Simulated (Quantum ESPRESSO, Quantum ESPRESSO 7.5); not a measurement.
# 1T-ZrS2, 2 layers, AA stacking against a metal electrode, stepped through the charge of the slab

Wanted: a table for 1T-ZrS2, 2 layers, AA stacking against a metal electrode against the charge of the slab, and what can be fitted to it.

Calculated with Quantum ESPRESSO 7.5; plane-wave DFT, PBE, GBRV ultrasoft pseudopotentials (geometry by pw.x at PBE-D3(BJ), GBRV ultrasoft).

**1. The structure**

The cell holds 6 atoms: 4 S and 2 Zr. Cell: a = 3.680 Å, b = 3.680 Å, c = 25.502 Å, α = 90.0°, β = 90.0°, γ = 120.0°. It derives from ZrS2. Vacuum lies along c.

Set-up: The slab is relaxed neutral under PBE-D3(BJ), then held. ESM with bc3: vacuum below and a metal electrode about 6 Å above the top atoms. Fermi-Dirac smearing of 0.004 Ry and a dense mesh. Charges are set per cell from the starting area.

Members 2, 3, 4.5, 6, 7 and 8 took the same steps and show in the table alone.

**2. Variable-cell relaxation of the reference**

What the set-up leaves free in this member is relaxed.

File ref.relax.in:

```
&control
  prefix = 'ref.relax'
  outdir = './out'
  pseudo_dir = './pseudo'
  nstep = 80
  forc_conv_thr = 0.0004
  calculation = 'vc-relax'
  etot_conv_thr = 1e-06
/
&system
  ibrav = 0
  nat = 6
  ntyp = 2
  ecutwfc = 50
  ecutrho = 250
  vdw_corr = 'grimme-d3'
  dftd3_version = 4
  occupations = 'smearing'
  smearing = 'fd'
  degauss = 0.004
/
&electrons
  conv_thr = 1e-09
  mixing_beta = 0.4
  electron_maxstep = 120
  mixing_mode = 'plain'
/
&ions
/
&cell
  cell_dofree = '2Dxy'
  press_conv_thr = 0.3
/
ATOMIC_SPECIES
  S   32.0600  s_pbe_v1.4.uspp.F.UPF
  Zr  91.2240  zr_pbe_v1.uspp.F.UPF
CELL_PARAMETERS angstrom
  3.68000000000000 0.00000000000000 0.00000000000000
  -1.84000000000000 3.18697348592673 0.00000000000000
  0.00000000000000 0.00000000000000 25.50160826033059
ATOMIC_POSITIONS crystal
  S   0.666666666700 0.333333333300 0.313705705081
  Zr  0.000000000000 0.000000000000 0.375482282032
  S   0.333333333300 0.666666666700 0.437258858984
  S   0.666666666700 0.333333333300 0.562741141016
  Zr  0.000000000000 0.000000000000 0.624517717968
  S   0.333333333300 0.666666666700 0.686294294919
K_POINTS automatic
  12 12 1 0 0 0
```

The run is started by

```
$ OMP_NUM_THREADS=1 mpirun -n 4 pw.x -nk 4 -in ref.relax.in > ref.relax.out
```

What it wrote:

```text
Program PWSCF v.7.5 starts
[citation notice left out]

     Parallel version (MPI & OpenMP), running on       4 processor cores
     Number of MPI processes:                 4
     Threads/MPI process:                     1

     MPI processes distributed on     1 nodes
[...]
Current dimensions of program PWSCF are:
     Max number of different atomic species (ntypx) = 10
     Max number of k-points (npk) =  40000
     Max angular momentum in pseudopotentials (lmaxx) =  4
     Message from routine setup:
     using ibrav=0 with symmetry is DISCOURAGED, use correct ibrav instead

     K-points division:     npool     =       4
     Subspace diagonalization in iterative solution of the eigenvalue problem:
     a serial algorithm will be used

     G-vector sticks info
     --------------------
     sticks:   dense  smooth     PW     G-vecs:    dense   smooth      PW
     Sum         847     673    199               135045    96529   15543

     Using Slab Decomposition

     bravais-lattice index     =            0
     lattice parameter (alat)  =       6.9542  a.u.
     unit-cell volume          =    2018.3219 (a.u.)^3
     number of atoms/cell      =            6
     number of atomic types    =            2
     number of electrons       =        48.00
     number of Kohn-Sham states=           29
     kinetic-energy cutoff     =      50.0000  Ry
     charge density cutoff     =     250.0000  Ry
     scf convergence threshold =      1.0E-09
     mixing beta               =       0.4000
     number of iterations used =            8  plain     mixing
     energy convergence thresh.=      1.0E-06
     force convergence thresh. =      4.0E-04
     press convergence thresh. =      3.0E-01
     Exchange-correlation= SLA  PW   PBE  PBE
                           (   1   4   3   4   0   0   0)
     nstep                     =           80

     celldm(1)=   6.954192  celldm(2)=   0.000000  celldm(3)=   0.000000
     celldm(4)=   0.000000  celldm(5)=   0.000000  celldm(6)=   0.000000

     crystal axes: (cart. coord. in units of alat)
               a(1) = (   1.000000   0.000000   0.000000 )
               a(2) = (  -0.500000   0.866025   0.000000 )
               a(3) = (   0.000000   0.000000   6.929785 )

     reciprocal axes: (cart. coord. in units 2 pi/alat)
               b(1) = (  1.000000  0.577350 -0.000000 )
               b(2) = (  0.000000  1.154701  0.000000 )
               b(3) = (  0.000000 -0.000000  0.144305 )

     PseudoPot. # 1 for S  read from file:
     ./pseudo/s_pbe_v1.4.uspp.F.UPF
     Pseudo is Ultrasoft + core correction, Zval =  6.0
     Generated by new atomic code, or converted to UPF format
     Using radial grid of  907 points,  6 beta functions with:
                l(1) =   0
                l(2) =   0
                l(3) =   1
                l(4) =   1
                l(5) =   2
                l(6) =   2
     Q(r) pseudized with  8 coefficients,  rinner =    1.300   1.300   1.300
                                                       1.300   1.300

     PseudoPot. # 2 for Zr read from file:
     ./pseudo/zr_pbe_v1.uspp.F.UPF
     Pseudo is Ultrasoft + core correction, Zval = 12.0
     Generated by new atomic code, or converted to UPF format
     Using radial grid of  887 points,  6 beta functions with:
                l(1) =   0
                l(2) =   0
                l(3) =   1
                l(4) =   1
                l(5) =   2
                l(6) =   2
     Q(r) pseudized with  6 coefficients,  rinner =    1.200   1.200   1.200
                                                       1.200   1.200

     atomic species   valence    mass     pseudopotential
     S                 6.00    32.06000     S ( 1.00)
     Zr               12.00    91.22400     Zr( 1.00)

     12 Sym. Ops., with inversion, found

   Cartesian axes

     site n.     atom                  positions (alat units)
         1        S      tau(   1) = (   0.5000000   0.2886751   2.1739130  )
         2        Zr     tau(   2) = (   0.0000000   0.0000000   2.6020114  )
         3        S      tau(   3) = (  -0.0000000   0.5773503   3.0301098  )
         4        S      tau(   4) = (   0.5000000   0.2886751   3.8996750  )
         5        Zr     tau(   5) = (   0.0000000   0.0000000   4.3277734  )
         6        S      tau(   6) = (  -0.0000000   0.5773503   4.7558718  )

     --------------------------------------------
     DFT-D3 Dispersion Correction (3-body terms):
     --------------------------------------------
       Reference C6 values for interpolation:

         atom   Coordination number   C6
         S          0.000           268.01
         S          0.995           261.99
         S          1.990           251.62
         Zr         0.000          3645.44
         Zr         1.935          1137.36
         Zr         3.911           917.38

       Values used:

         atom   Coordination number  R0_AB[au]  C6      C8
         S          3.068            3.128    251.62  12327.26
         Zr         9.080            3.836    917.38 152111.45
         S          3.106            3.128    251.62  12327.26
         S          3.106            3.128    251.62  12327.26
         Zr         9.080            3.836    917.38 152111.45
         S          3.068            3.128    251.62  12327.26

         Molecular C6 ( Ry / a.u.^6 ) =     15314.16

     number of k points=    19  Fermi-Dirac smearing, width (Ry)=  0.0040
                       cart. coord. in units 2pi/alat
        k(    1) = (   0.0000000   0.0000000   0.0000000), wk =   0.0138889
        k(    2) = (   0.0000000   0.0962250   0.0000000), wk =   0.0833333
        k(    3) = (   0.0000000   0.1924501   0.0000000), wk =   0.0833333
        k(    4) = (   0.0000000   0.2886751   0.0000000), wk =   0.0833333
        k(    5) = (   0.0000000   0.3849002   0.0000000), wk =   0.0833333
        k(    6) = (   0.0000000   0.4811252   0.0000000), wk =   0.0833333
        k(    7) = (   0.0000000  -0.5773503   0.0000000), wk =   0.0416667
        k(    8) = (   0.0833333   0.1443376   0.0000000), wk =   0.0833333
        k(    9) = (   0.0833333   0.2405626   0.0000000), wk =   0.1666667
        k(   10) = (   0.0833333   0.3367877   0.0000000), wk =   0.1666667
[...]
k(   19) = (   0.3333333   0.5773503   0.0000000), wk =   0.0277778

     Dense  grid:   135045 G-vectors     FFT dimensions: (  36,  36, 243)

     Smooth grid:    96529 G-vectors     FFT dimensions: (  32,  32, 225)

     Estimated max dynamical RAM per process >     242.85 MB

[...]
total cpu time spent up to now is       99.3 secs

     per-process dynamical memory:   139.0 Mb

     Self-consistent Calculation

     iteration #  1     ecut=    50.00 Ry     beta= 0.40
     Davidson diagonalization with overlap
     ethr =  1.00E-06,  avg # of iterations =  8.2

     negative rho (up, down):  1.265E-01 0.000E+00

     total cpu time spent up to now is      106.1 secs

     total energy              =    -295.50183285 Ry
     estimated scf accuracy    <       0.00281446 Ry

[...]
iteration # 12     ecut=    50.00 Ry     beta= 0.40
[...]
negative rho (up, down):  1.266E-01 0.000E+00

[...]
End of self-consistent calculation

[...]
the Fermi energy is     0.3077 ev

!    total energy              =    -295.50291790 Ry
     estimated scf accuracy    <          7.8E-10 Ry
     smearing contrib. (-TS)   =      -0.00000184 Ry
     internal energy E=F+TS    =    -295.50291606 Ry

     The total energy is F=E-TS. E is the sum of the following terms:
     one-electron contribution =   -1758.77112403 Ry
     hartree contribution      =     883.26847467 Ry
     xc contribution           =     -69.24915604 Ry
     ewald contribution        =     649.36950384 Ry
     DFT-D3 Dispersion         =      -0.12061450 Ry

     convergence has been achieved in  12 iterations

     negative rho (up, down):  1.266E-01 0.000E+00

     Forces acting on atoms (cartesian axes, Ry/au):

     atom    1 type  1   force =     0.00000000    0.00000000    0.02510210
     atom    2 type  2   force =    -0.00000000   -0.00000000    0.00151985
     atom    3 type  1   force =    -0.00000000   -0.00000000   -0.02213687
     atom    4 type  1   force =     0.00000000   -0.00000000    0.02213687
     atom    5 type  2   force =    -0.00000000   -0.00000000   -0.00151985
     atom    6 type  1   force =    -0.00000000   -0.00000000   -0.02510210

     Total force =     0.047381     Total SCF correction =     0.000116

     Computing stress (Cartesian axis) and pressure

     negative rho (up, down):  1.266E-01 0.000E+00
          total   stress  (Ry/bohr**3)                   (kbar)     P=      -15.38
  -0.00007471  -0.00000000  -0.00000000          -10.99       -0.00       -0.00
  -0.00000000  -0.00007471  -0.00000000           -0.00      -10.99       -0.00
   0.00000000   0.00000000  -0.00016414            0.00        0.00      -24.15

     Energy error            =      9.3E-03 Ry
     Gradient error          =      2.5E-02 Ry/Bohr
     Cell gradient error     =      1.1E+01 kbar

     number of scf cycles    =   3
     number of bfgs steps    =   2

     enthalpy           old  =    -295.4935921541 Ry
     enthalpy           new  =    -295.5029179012 Ry

     CASE: enthalpy          _new < enthalpy          _old

     new trust radius        =       0.0873114273 bohr
     new conv_thr            =       0.0000000006 Ry

     new unit-cell volume =   1950.64764 a.u.^3 (   289.05616 Ang^3 )
     density =      1.78481 g/cm^3

CELL_PARAMETERS (angstrom)
   3.617778815  -0.000000000   0.000000000
  -1.808889408   3.133088359   0.000000000
   0.000000000   0.000000000  25.501608260

ATOMIC_POSITIONS (crystal)
S                0.6666666667        0.3333333333        0.3178296356
Zr              -0.0000000000       -0.0000000000        0.3756575778
S                0.3333333333        0.6666666667        0.4334513754
S                0.6666666667        0.3333333333        0.5665486246
Zr               0.0000000000       -0.0000000000        0.6243424222
S                0.3333333333        0.6666666667        0.6821703644

[...]
NEW-OLD atomic charge density approx. for the potential
     New effective cutoffs (rho, wfc):  258.51   51.72

     Check: negative core charge=   -0.000001

     negative rho (up, down):  1.276E-01 0.000E+00

     total cpu time spent up to now is      144.2 secs

     per-process dynamical memory:   139.0 Mb

[...]
!    total energy              =    -295.50749874 Ry
[...]
Total force =     0.003657     Total SCF correction =     0.000078
[...]
number of bfgs steps    =   3
[...]
new trust radius        =       0.0101664098 bohr
[...]
!    total energy              =    -295.50761705 Ry
[...]
Total force =     0.005057     Total SCF correction =     0.000013
[...]
number of bfgs steps    =   4
[...]
new trust radius        =       0.0144180361 bohr
[...]
!    total energy              =    -295.50775325 Ry
[...]
Total force =     0.006530     Total SCF correction =     0.000034
[...]
number of bfgs steps    =   5
[...]
new trust radius        =       0.0158598397 bohr
[...]
!    total energy              =    -295.50993152 Ry
[...]
Total force =     0.019530     Total SCF correction =     0.000033
[...]
number of bfgs steps    =  16
[...]
new trust radius        =       0.1867672715 bohr
[...]
Self-consistent Calculation

     iteration #  1     ecut=    50.00 Ry     beta= 0.40
     Davidson diagonalization with overlap
     ethr =  1.00E-06,  avg # of iterations = 12.1

     negative rho (up, down):  1.257E-01 0.000E+00

     total cpu time spent up to now is      769.8 secs

     total energy              =    -295.50840566 Ry
     estimated scf accuracy    <       0.00786420 Ry

[...]
iteration # 13     ecut=    50.00 Ry     beta= 0.40
[...]
negative rho (up, down):  1.262E-01 0.000E+00

[...]
End of self-consistent calculation

          k = 0.0000 0.0000 0.0000 ( 11983 PWs)   bands (ev):

   -48.9886 -48.9886 -27.0719 -27.0715 -26.9071 -26.9071 -26.9071 -26.9071
   -12.7896 -12.6275 -11.5977 -11.3714  -4.3317  -3.7200  -2.9104  -2.9104
    -2.8865  -2.8865  -1.4599  -0.5033  -0.2532  -0.2532  -0.1709  -0.1709
     1.4897   1.4897   1.5115   1.5115   2.4148

          k = 0.0000 0.0972 0.0000 ( 12049 PWs)   bands (ev):

   -48.9872 -48.9872 -27.0676 -27.0672 -26.9269 -26.9268 -26.9113 -26.9113
   -12.7153 -12.5540 -11.6048 -11.3887  -4.2446  -3.6510  -3.0834  -2.9929
    -2.8683  -2.8392  -1.2237  -0.7500  -0.6434  -0.4677  -0.3894  -0.3723
     1.5596   1.5921   1.7445   1.7687   2.4987

          k = 0.0000 0.1944 0.0000 ( 12037 PWs)   bands (ev):

   -48.9833 -48.9833 -27.0561 -27.0557 -26.9801 -26.9801 -26.9227 -26.9227
   -12.5083 -12.3507 -11.6221 -11.4342  -4.0233  -3.5047  -3.3689  -3.0980
    -2.7652  -2.7225  -1.6775  -1.5918  -0.8480  -0.8256  -0.7390  -0.3258
     1.5094   1.5368   2.2530   2.2579   2.7353

          k = 0.0000 0.2916 0.0000 ( 12018 PWs)   bands (ev):

   -48.9781 -48.9781 -27.0546 -27.0546 -27.0373 -27.0370 -26.9382 -26.9382
   -12.2217 -12.0742 -11.6313 -11.4827  -3.8909  -3.5077  -3.3447  -3.0837
    -2.6696  -2.6077  -2.5824  -2.3301  -1.1365  -1.0170  -0.7993  -0.4757
     1.3137   1.3603   2.6901   2.7254   3.0152

          k = 0.0000 0.3888 0.0000 ( 12058 PWs)   bands (ev):

   -48.9728 -48.9728 -27.1235 -27.1234 -27.0229 -27.0227 -26.9537 -26.9537
   -11.9747 -11.8539 -11.5698 -11.4582  -4.0410  -3.8182  -3.4424  -3.1099
    -2.8016  -2.6505  -2.5703  -2.3044  -1.2500  -1.2073  -1.1172  -0.7640
     1.1110   1.1917   2.9975   3.0426   3.2742

          k = 0.0000 0.4860 0.0000 ( 12046 PWs)   bands (ev):

   -48.9689 -48.9689 -27.1743 -27.1742 -27.0111 -27.0109 -26.9650 -26.9650
   -11.8864 -11.8082 -11.3989 -11.3153  -4.4165  -4.3085  -3.3772  -2.9915
    -2.6886  -2.5975  -2.4979  -2.2687  -1.5767  -1.2455  -1.0970  -1.0216
     0.9759   1.0706   3.1997   3.2234   3.4957

[...]
-12.0629 -11.9199 -11.6431 -1
[key lines of the parts left out:]
total energy              =    -295.51051768 Ry
the Fermi energy is     0.3472 ev
convergence has been achieved in  13 iterations
```

The job ended after 17 min (4 MPI ranks of Intel Xeon Platinum 8488C (Sapphire Rapids), shared host; peak memory 1.2 GiB; 69 min of CPU time).

Step by step (22 of 23):

| step | energy less that of the first step (eV) | largest force (eV/Å) | volume (Å³) |
| --- | --- | --- | --- |
| 1 | 0.0000 | 1.3642 | 299.08 |
| 2 | -0.1749 | 1.0325 | 296.12 |
| 3 | -0.3017 | 0.6454 | 293.07 |
| 4 | -0.3641 | 0.0437 | 289.06 |
| 5 | -0.3657 | 0.0829 | 289.72 |
| 6 | -0.3675 | 0.1080 | 290.67 |
| 7 | -0.3695 | 0.1065 | 291.71 |
| 8 | -0.3717 | 0.0735 | 293.20 |
| 9 | -0.3725 | 0.0408 | 293.80 |
| 10 | -0.3729 | 0.0642 | 293.92 |
| 11 | -0.3735 | 0.0847 | 293.93 |
| 13 | -0.3762 | 0.1336 | 293.87 |
| 14 | -0.3789 | 0.1639 | 293.80 |
| 15 | -0.3830 | 0.1969 | 293.68 |
| 16 | -0.3891 | 0.2283 | 293.53 |
| 17 | -0.3972 | 0.2628 | 293.43 |
| 18 | -0.4051 | 0.2711 | 293.12 |
| 19 | -0.4093 | 0.2212 | 293.01 |
| 20 | -0.4164 | 0.0603 | 292.97 |
| 21 | -0.4170 | 0.0010 | 293.09 |
| 22 | -0.4170 | 0.0005 | 293.14 |
| 23 | -0.4169 | 0.0005 | 293.14 |

| cell as run | before | after | change |
| --- | --- | --- | --- |
| a (Å) | 3.680 | 3.643 | -1.0 % |
| b (Å) | 3.680 | 3.643 | -1.0 % |

The atoms that moved most (Å, along periodic axes as changes of fractional coordinates times the final cell, across vacuum about the mean position):

| atom | dx | dy | dz | length |
| --- | --- | --- | --- | --- |
| S6 | 0.000 | 0.000 | -0.409 | 0.409 |
| S1 | 0.000 | 0.000 | 0.409 | 0.409 |
| Zr5 | 0.000 | 0.000 | -0.293 | 0.293 |
| Zr2 | 0.000 | 0.000 | 0.293 | 0.293 |
| S3 | 0.000 | 0.000 | 0.175 | 0.175 |
| S4 | 0.000 | 0.000 | -0.175 | 0.175 |

The relaxed structure:

```xyz
6
Lattice="3.6432 0.0000 0.0000 -1.8216 3.1551 0.0000 0.0000 0.0000 25.5016" Properties=species:S:1:pos:R:3
S     1.8216    1.0517    8.4085
Zr    0.0000    0.0000    9.8688
S     0.0000    2.1034   11.3262
S     1.8216    1.0517   14.1754
Zr    0.0000    0.0000   15.6328
S     0.0000    2.1034   17.0931
```

 The last row is no step: it is a fresh SCF in the final cell with a new plane-wave basis, +0 meV from the row before.

This step gave:

| Quantity | Value |
| --- | --- |
| free energy | -4020.6372 eV |
| Fermi energy | 0.3384 eV |

[end of part 1 of 3]

[Logs are printed without paths, hosts, clocks, repeated set-up lines and the standing remarks that a program may print on its own settings, such as how far it seeks lower states.]

[Hosts, paths, dates, database ids (printed as entryN), source tags and the programs' standing remarks are cut or masked in the printed files.]

[Maps of the electrostatic potential energy from the unnamed code leave out the sawtooth potential of an applied field or a dipole correction, so their vacuum need not be flat; planar profiles and work functions include it.]
